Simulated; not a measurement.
# Simulated STM of V(100)-c(2x2)-Mn surface alloy, part 3 of 3

What would an STM show on V(100)-c(2x2)-Mn surface alloy at several biases?

Plane-wave DFT, PBEsol, built-in PAW (the session's first sound run).

So far, work function, upper face (eV): step 2 (relaxing the slab) 3.84.

### Step 3. Band densities for the images (continued)

Level of this step: plane-wave DFT, PBEsol, built-in PAW; Tersoff-Hamann images.

States from 0 to 1.5 eV. Planar mean of the window's density against height over the top atom:

| height over the top atom (Å) | planar mean of the window's density (e/Å³) |
| --- | --- |
| 1.50 | 0.0249 |
| 1.75 | 0.0172 |
| 2.00 | 0.0115 |
| 2.25 | 0.00762 |
| 2.50 | 0.00496 |
| 2.75 | 0.00320 |
| 3.00 | 0.00206 |
| 3.25 | 0.00131 |
| 3.50 | 8.4e-4 |
| 3.75 | 5.3e-4 |
| 4.00 | 3.4e-4 |
| 4.25 | 2.1e-4 |
| 4.50 | 1.3e-4 |
| 4.75 | 8.3e-5 |
| 5.00 | 5.2e-5 |
| 5.25 | 3.2e-5 |
| 5.50 | 2.0e-5 |
| 5.75 | 1.2e-5 |
| 6.00 | 7.7e-6 |
| 6.25 | 4.8e-6 |
| 6.50 | 3.0e-6 |
| 6.75 | 1.8e-6 |
| 7.00 | 1.1e-6 |
| 7.25 | 7.2e-7 |

Projected DOS per atom over height of the atomic layer and energy from the Fermi level. Layers: V2 V2 V2 V2 MnV from below.

Values in states/eV, 22 rows by 5 columns, each cell a mean:
```
1.63 2.13 2.29 2.39 1.30
2.19 1.71 1.69 1.52 1.47
1.64 0.88 0.98 0.79 1.41
1.83 0.77 0.85 0.71 1.47
2.61 0.95 0.98 0.80 1.91
3.10 1.54 1.18 0.99 2.15
1.29 0.80 0.72 0.85 1.28
1.49 1.02 1.11 0.98 1.50
1.95 1.38 1.56 1.42 2.21
2.20 1.67 1.82 1.60 1.95
1.92 1.87 1.72 1.81 1.59
1.63 1.44 0.94 1.13 1.30
0.93 1.32 0.98 1.44 2.11
1.29 1.50 1.23 1.28 2.11
1.08 1.31 1.26 1.16 1.40
0.64 1.02 1.43 1.28 1.40
0.38 0.61 0.91 0.86 0.85
0.19 0.35 0.40 0.44 0.27
0.18 0.29 0.28 0.32 0.20
0.15 0.21 0.17 0.23 0.15
0.15 0.21 0.17 0.22 0.15
0.10 0.16 0.14 0.17 0.11
```
Columns: height of the atomic layer (Å) from 8.5 to 14.1 (not evenly spaced); rows upwards: energy from the Fermi level (eV) from -4.97 to 2.17.

Site moment by atom:

| atom | site moment (μB) |
| --- | --- |
| V1 | 1.33 |
| V2 | -1.34 |
| V3 | 0.00 |
| V4 | 0.00 |
| V5 | -0.30 |
| V6 | 0.27 |
| V7 | -0.43 |
| V8 | -0.43 |
| V9 | 0.61 |
| Mn10 | 2.08 |

Spin density in the ca plane at fractional y = 0.500, with atoms of V and Mn within 0.2 Å of it.

Ten even steps from '0' (-1.4 e/Å³) to '9' (3.4 e/Å³), each cell a mean:
```
22222222222222222222222222222222222222222222
22222222222222222222222222222222222222222222
22222222222222222222222222222222222222222222
22222222222222233322223333322222222222222222
22222221012222233332233674332222222222222222
22222221002222233332234895332222222222222222
22222222112222233322223443322222222222222222
22222222222222222222222333222222222222222222
22222222222222222222222222222222222222222222
22222222222222222222222222222222222222222222
22222222222222222222212222222222222222222222
```
Columns run along c (16.0 Å, from fractional 0.24 to 0.92 of the cell), rows up along a (4.3 Å). Atoms in or near the plane, at fractional coordinates: V at (0.36, 0.50), V at (0.43, 0.00), V at (0.49, 0.50), V at (0.55, 0.00), Mn at (0.60, 0.50).

Band density in the ca plane at fractional y = 0.500, with atoms of V and Mn within 0.2 Å of it.

Ten steps, logarithmic in the rise over the least value, from '0' (0.00 Å⁻³) to '9' (0.23 Å⁻³), each cell a mean:
```
00111222223688632225886332211000000000000000
00112222233455433234444332211000000000000000
00112223333333333332223333211000000000000000
00112334664222356542113554211000000000000000
00122457886322368752125896321000000000000000
00123457997422368852125997421000000000000000
00122346775322357642114775311000000000000000
00112333443222344432223443211000000000000000
00112222333344433333333333211000000000000000
00111222233577532235665332211000000000000000
00111222223688632226886332211000000000000000
```
Columns run along c (16.0 Å, from fractional 0.24 to 0.92 of the cell), rows up along a (4.3 Å). Atoms in or near the plane, at fractional coordinates: V at (0.36, 0.50), V at (0.43, 0.00), V at (0.49, 0.50), V at (0.55, 0.00), Mn at (0.60, 0.50).

Band density in the ca plane at fractional y = 0.500, with atoms of V and Mn within 0.2 Å of it.

Ten steps, logarithmic in the rise over the least value, from '0' (0.0 Å⁻³) to '9' (1.2 Å⁻³), each cell a mean:
```
00001112223687632235786332211000000000000000
00001122223455533334554332211000000000000000
00011222333333443333323333211000000000000000
00011234554323456643223554211000000000000000
00011347886432368853235897321000000000000000
00012357997432369852236997421000000000000000
00011245765322467753224775311000000000000000
00011223443223344443223443211000000000000000
00001122223334443333333332211000000000000000
00001122223566533235665332211000000000000000
00001112222688622225886322211000000000000000
```
Columns run along c (16.0 Å, from fractional 0.24 to 0.92 of the cell), rows up along a (4.3 Å). Atoms in or near the plane, at fractional coordinates: V at (0.36, 0.50), V at (0.43, 0.00), V at (0.49, 0.50), V at (0.55, 0.00), Mn at (0.60, 0.50).

By hand: a state at energy E under a flat barrier decays with κ = 0.512 √(barrier in eV) Å⁻¹. For the window at +0.2 V the mean barrier is 3.83 − (+0.10) = 3.73 eV, so κ = 0.99 Å⁻¹ for states at the zone centre; the fit gives 0.98 Å⁻¹. The two agree.

Over the biases and setpoints the corrugation runs from 0.040 to 0.40 Å.

### Step 4. Varying the input

A run with a changed input: it repeats the earlier run that gave the images with kpoints.mp_grid.grid from [14, 14, 1] to [4, 4, 1]; its output block differs too.

input.yaml reads:

```yaml
crystal:
  lattice:
    - [4.2709249584, 0.0, 0.0]
    - [0.0, 4.2709249584, 0.0]
    - [0.0, 0.0, 23.34]
  atoms:
    - { symbol: V, position: [0.0, 0.0, 0.3641816624] }
    - { symbol: V, position: [0.5, 0.5, 0.3641816624] }
    - { symbol: V, position: [0.0, 0.5, 0.4288774636] }
    - { symbol: V, position: [0.5, 0.0, 0.4288774636] }
    - { symbol: V, position: [0.0, 0.0, 0.490354668] }
    - { symbol: V, position: [0.5, 0.5, 0.4875377102] }
    - { symbol: V, position: [0.0, 0.5, 0.5538925559] }
    - { symbol: V, position: [0.5, 0.0, 0.5538925559] }
    - { symbol: V, position: [0.0, 0.0, 0.6068258504] }
    - { symbol: Mn, position: [0.5, 0.5, 0.6029123305], spin: 3.5 }
magnetization:
  spin_polarized: true
kpoints:
  mp_grid: { grid: [4, 4, 1] }
hamiltonian:
  xc: pbesol
scf:
  occupations: { method: fermi_dirac, width: 0.05 }
  convergence: { dr2_threshold: 1.0e-09 }
  n_extra_bands: 22
efield:
  axis: 3
  dipole_correction: true
  ramp_position: 0.97
  ramp_width: 0.06
output:
  band_densities: [{ e_range: [-0.7, 0] }, { e_range: [0, 0.7] }]
  write_potential: true
  write_density: true
  volumetric_format: npy
```

Launch:

```console
dft run input.yaml --threads 4 --pin off --max-ram 6144MiB --backend cpu --events-out ev --progress --plain --runs-dir out
```

Numbers of over 12 decimals in the logs are rounded to 6 here.

Log:

```text
[...]
Crystal: 10 atoms, lattice volume = 425.740 Å³
Basis set: ecut = 420 eV, 8295 PW (Γ)
Bands: 88, of which v1, the nominal top of the filled ones, is band 66 counted from 1 (65 counted from 0)
Symmetry: 8 space group operations
k-points: 6 of 16
[...]
Starting moments: Σ|m| = 3.5 μB on 1 of 10 sites
[...]
SCF iter   1: F=—  HF=-29846.479048 eV  |F-HF|=—  |Δ(HF+E_count)|=         —  Δρ=6.27e-2 (↑6.27e-2 ↓4.89e-2)  dr2=2.25e2  dr2_m=3.16e0  M=1.289 μB ∫|m|=2.418 μB  β_m=0.47  ethr=3.10e-3  p=0.000 e·Å  D=8.82e-7 V/Å  ΔV_dip=-0.00 eV  dr2_dipole=6.34e0  V_vac-E_F(+/−)=9.09/9.09 eV  ⟨swp⟩=10.8  Hψ=5548  notcnv=0
[...]
SCF iter  26: F=-29829.933889 eV  HF=-29829.933889 eV  |F-HF|=4.00e-11  |Δ(HF+E_count)|=  3.27e-11  Δρ=7.09e-8 (↑5.47e-8 ↓7.09e-8)  dr2=4.55e-11  dr2_m=8.14e-12  M=2.101 μB ∫|m|=8.639 μB  ethr=1.00e-12  p=0.012 e·Å  D=5.09e-3 V/Å  ΔV_dip=-0.12 eV  dr2_dipole=2.49e-12  V_vac-E_F(+/−)=3.82/3.93 eV  ⟨swp⟩=15.3  Hψ=4851  notcnv=0
SCF 1 converged in 26 iterations: F = -29829.933889 eV  dr2 = 4.55e-11
[...]
SCF converged after 26 iterations
Magnetization: 2.1008 μB (67.0504 up, 64.9496 down)
Absolute magnetization: 8.6837 μB (∫|ρ↑−ρ↓|, with the PAW one-centre terms)
[...]
Per-site moments (μB) at R_I (Å): [(1.403080, 1.078851), (-1.410179, 1.078851), (0.028814, 1.046378), (0.028814, 1.046378), (-0.286257, 1.061262), (0.284940, 1.046378), (-0.459917, 0.999342), (-0.459917, 0.999342), (0.728488, 1.017678), (2.106069, 0.999342)]
Free energy (F): -29829.933889 eV
[...]
Internal energy: -29829.852883 eV  (E = F + TS)
E sigma→0 (E₀):  -29829.893386 eV
Entropy (-TS):   -0.081006 eV (-8.101 meV/atom)
Fermi energy:    2.707206 eV
Dipole field:    D = 0.005087 V/Å  (p = 0.011969 e·Å, saw-weighted, corrected)
Work function:   Φ+ = 3.8161 eV   Φ− = 3.9348 eV
[...]
--- Band table (eV; the first three rows and the last of 12) ---
  k-point 0 ↑: bands = [... 62 lower, 2.3039, 2.5710, 2.5710, 2.7181, 3.0686, 3.0686, 3.1549, 3.2199, ... 18 higher]
  k-point 1 ↑: bands = [... 62 lower, 2.2592, 2.2607, 2.3094, 2.4154, 2.6082, 2.8531, 2.8666, 3.0420, ... 18 higher]
  k-point 2 ↑: bands = [... 62 lower, 1.8804, 1.9018, 1.9764, 1.9825, 2.1230, 2.6172, 2.8159, 2.8899, ... 18 higher]
  k-point 5 ↓: bands = [... 62 lower, 2.3812, 2.3812, 2.6849, 2.7377, 3.1019, 3.1194, 3.1194, 3.7133, ... 18 higher]
--- Band densities, each state counted as filled ---
  window                                       electrons  max residual (eV)  cut levels
  e_range: [-0.7, 0]                 5.125000 + 4.875000             3.2e-6           0
  e_range: [0, 0.7]                  5.000000 + 5.125000             4.8e-4           0
```

Elapsed: 10 s, on 4 threads of AMD EPYC 9R45 (Zen 5), shared host; peak memory 1.4 GiB.

| quantity | this run | earlier run | difference |
| --- | --- | --- | --- |
| work function, upper face (eV) | 3.816 | 3.832 | -0.016 |
| work function, lower face (eV) | 3.935 | 3.925 | 0.0097 |
| dipole along the normal (e·Å) | 0.01197 | 0.009360 | 0.0026 |
| total moment (μB) | 2.101 | 1.837 | 0.26 |
| decay constant at -0.7 V (Å⁻¹) | 1.090 | 1.093 | -0.0029 |
| corrugation at -0.7 V, setpoint from 2.5 Å (Å) | 0.07675 | 0.08202 | -0.0053 |
| corrugation at -0.7 V, setpoint from 2.5 Å, polarised tip (Å) | 0.02738 | 0.02905 | -0.0017 |
| decay constant at +0.7 V (Å⁻¹) | 0.9409 | 0.9578 | -0.017 |
| corrugation at +0.7 V, setpoint from 2.5 Å (Å) | 0.2510 | 0.3150 | -0.064 |

What moves beyond 0.01 in its unit (for the dipole 0.5 % and 5e-5 e·Å, for corrugations under 0.1 Å a tenth of their size): dipole along the normal (+0.00261 e·Å), total moment (+0.264 μB), corrugation at +0.7 V, setpoint from 2.5 Å (-0.064 Å), decay constant at +0.7 V (-0.0168 Å⁻¹) and work function, upper face (-0.0162 eV).

The change shows in the results, which are not taken further.

### Step 5. The same run with other settings

Another changed input: it repeats the earlier run that gave the images with kpoints.mp_grid.grid from [14, 14, 1] to [5, 5, 1], crystal.symmetry to detect: false and accuracy to low; its output block differs too.

Changes to input.yaml since step 4:

```diff
@@ -16,2 +16,3 @@
     - { symbol: Mn, position: [0.5, 0.5, 0.6029123305], spin: 3.5 }
+  symmetry: { detect: false }
 magnetization:
@@ -19,3 +20,3 @@
 kpoints:
-  mp_grid: { grid: [4, 4, 1] }
+  mp_grid: { grid: [5, 5, 1] }
 hamiltonian:
@@ -36 +37,2 @@
   volumetric_format: npy
+accuracy: low
```

Log:

```text
[...]
Crystal: 10 atoms, lattice volume = 425.740 Å³
Basis set: ecut = 420 eV, 8295 PW (Γ)
Bands: 88, of which v1, the nominal top of the filled ones, is band 66 counted from 1 (65 counted from 0)
Symmetry: 1 space group operations
k-points: 13 of 25 (time reversal used)
[...]
Starting moments: Σ|m| = 3.5 μB on 1 of 10 sites
[...]
SCF iter   1: F=—  HF=-29846.512936 eV  |F-HF|=—  |Δ(HF+E_count)|=         —  Δρ=6.29e-2 (↑6.29e-2 ↓4.87e-2)  dr2=2.23e2  dr2_m=3.22e0  M=1.372 μB ∫|m|=2.333 μB  β_m=0.49  ethr=3.10e-3  p=0.000 e·Å  D=8.82e-7 V/Å  ΔV_dip=-0.00 eV  dr2_dipole=5.87e0  V_vac-E_F(+/−)=9.09/9.09 eV  ⟨swp⟩=9.8  Hψ=11542  notcnv=0
[...]
SCF iter  28: F=-29829.947687 eV  HF=-29829.947687 eV  |F-HF|=3.27e-11  |Δ(HF+E_count)|=  2.22e-10  Δρ=8.78e-8 (↑7.19e-8 ↓8.78e-8)  dr2=1.08e-10  dr2_m=5.04e-12  M=1.938 μB ∫|m|=8.218 μB  ethr=1.00e-12  p=0.007 e·Å  D=2.85e-3 V/Å  ΔV_dip=-0.07 eV  dr2_dipole=1.21e-13  V_vac-E_F(+/−)=3.86/3.92 eV  ⟨swp⟩=13.8  Hψ=9691  notcnv=0
SCF 1 converged in 28 iterations: F = -29829.947687 eV  dr2 = 1.08e-10
[...]
SCF converged after 28 iterations
Magnetization: 1.9383 μB (66.9692 up, 65.0308 down)
Absolute magnetization: 8.2677 μB (∫|ρ↑−ρ↓|, with the PAW one-centre terms)
[...]
Per-site moments (μB) at R_I (Å): [(1.328638, 1.078851), (-1.349878, 1.078851), (0.010310, 1.046378), (0.010311, 1.046378), (-0.306383, 1.061262), (0.266135, 1.046378), (-0.417095, 0.999342), (-0.417095, 0.999342), (0.639974, 1.017678), (2.077492, 0.999342)]
Free energy (F): -29829.947687 eV
[...]
Internal energy: -29829.849235 eV  (E = F + TS)
E sigma→0 (E₀):  -29829.898461 eV
Entropy (-TS):   -0.098453 eV (-9.845 meV/atom)
Fermi energy:    2.689230 eV
Dipole field:    D = 0.002847 V/Å  (p = 0.006697 e·Å, saw-weighted, corrected)
Work function:   Φ+ = 3.8553 eV   Φ− = 3.9218 eV
[...]
--- Band table (eV; the first three rows and the last of 26) ---
  k-point 0 ↑: bands = [... 62 lower, 2.3098, 2.6012, 2.6012, 2.6917, 3.0576, 3.0576, 3.1577, 3.2088, ... 18 higher]
  k-point 1 ↑: bands = [... 62 lower, 2.3080, 2.4045, 2.4067, 2.5797, 2.6557, 2.8937, 2.9909, 3.0470, ... 18 higher]
  k-point 2 ↑: bands = [... 62 lower, 1.8054, 1.8586, 2.0985, 2.1510, 2.2691, 2.6777, 2.8200, 2.9317, ... 18 higher]
  k-point 12 ↓: bands = [... 62 lower, 2.3059, 2.3967, 2.5903, 2.6364, 2.8728, 3.0322, 3.1305, 3.2517, ... 18 higher]
--- Band densities, each state counted as filled ---
  window                                       electrons  max residual (eV)  cut levels
  e_range: [-0.7, 0]                 5.200000 + 5.440000             1.7e-6           0
  e_range: [0, 0.7]                  5.240000 + 5.440000             4.1e-4           0
```

It took 25 s on 4 threads; peak memory 1.8 GiB; 98 s of CPU time.

| quantity | this run | earlier run | difference |
| --- | --- | --- | --- |
| work function, upper face (eV) | 3.855 | 3.832 | 0.023 |
| work function, lower face (eV) | 3.922 | 3.925 | -0.0034 |
| dipole along the normal (e·Å) | 0.006697 | 0.009360 | -0.0027 |
| total moment (μB) | 1.938 | 1.837 | 0.10 |
| decay constant at -0.7 V (Å⁻¹) | 1.081 | 1.093 | -0.012 |
| corrugation at -0.7 V, setpoint from 2.5 Å (Å) | 0.05099 | 0.08202 | -0.031 |
| corrugation at -0.7 V, setpoint from 2.5 Å, polarised tip (Å) | 0.03545 | 0.02905 | 0.0064 |
| decay constant at +0.7 V (Å⁻¹) | 0.9496 | 0.9578 | -0.0082 |
| corrugation at +0.7 V, setpoint from 2.5 Å (Å) | 0.3377 | 0.3150 | 0.023 |

What moves beyond 0.01 in its unit (for the dipole 0.5 % and 5e-5 e·Å, for corrugations under 0.1 Å a tenth of their size): dipole along the normal (-0.00266 e·Å), total moment (+0.101 μB), corrugation at -0.7 V, setpoint from 2.5 Å (-0.031 Å), work function, upper face (+0.023 eV) and corrugation at +0.7 V, setpoint from 2.5 Å (+0.0226 Å), among others.

The change shows in the results, which are not taken further.

### Step 6. Outcome

```yaml
work_function: 3.83 eV
filled_states_sample_bias_minus_0p2_v_setpoint_the_mean_density_at_2p5_a: corrugation 0.15 Å, highest over V
filled_states_sample_bias_minus_0p2_v_setpoint_the_mean_density_at_4_a: corrugation 0.064 Å, highest over V
filled_states_sample_bias_minus_0p7_v_setpoint_the_mean_density_at_2p5_a: corrugation 0.082 Å, highest over V
filled_states_sample_bias_minus_0p7_v_setpoint_the_mean_density_at_4_a: corrugation 0.044 Å, highest over V
filled_states_sample_bias_minus_1p5_v_setpoint_the_mean_density_at_2p5_a: corrugation 0.040 Å, highest over V
filled_states_sample_bias_minus_1p5_v_setpoint_the_mean_density_at_4_a: corrugation 0.041 Å, highest over V
empty_states_sample_bias_plus_0p2_v_setpoint_the_mean_density_at_2p5_a: corrugation 0.40 Å, highest over Mn
empty_states_sample_bias_plus_0p2_v_setpoint_the_mean_density_at_4_a: corrugation 0.16 Å, highest over Mn
empty_states_sample_bias_plus_0p7_v_setpoint_the_mean_density_at_2p5_a: corrugation 0.32 Å, highest over Mn
empty_states_sample_bias_plus_0p7_v_setpoint_the_mean_density_at_4_a: corrugation 0.18 Å, highest over Mn
empty_states_sample_bias_plus_1p5_v_setpoint_the_mean_density_at_2p5_a: corrugation 0.33 Å, highest over V
empty_states_sample_bias_plus_1p5_v_setpoint_the_mean_density_at_4_a: corrugation 0.11 Å, highest over V
```

The bright spots lie over V in the filled states and over Mn or, by bias and height, over V in the empty states, with corrugations from 0.040 to 0.40 Å. Between 3 and 5 Å the density falls as exp(−2κz) with κ from 0.92 to 1.11 Å⁻¹, so the current drops by a factor of 6.3 to 9.2 per ångström. A spin-polarised tip changes the corrugation; over all biases run the largest change is from 0.32 to 0.45 Å. The Tersoff-Hamann model takes an s-wave tip and leaves out forces between tip and sample. Images nearer than 3 Å are at the edge of what it can describe. The in-plane cell was held at the value typed in, not relaxed. The magnetic order is the one reached from the typed start; other orders were not compared.

[Logs are printed without paths, hosts, clocks, repeated set-up lines and the standing remarks that a program may print on its own settings, such as how far it seeks lower states.]

[Hosts, paths, dates, database ids (printed as entryN), source tags and the programs' standing remarks are cut or masked in the printed files.]
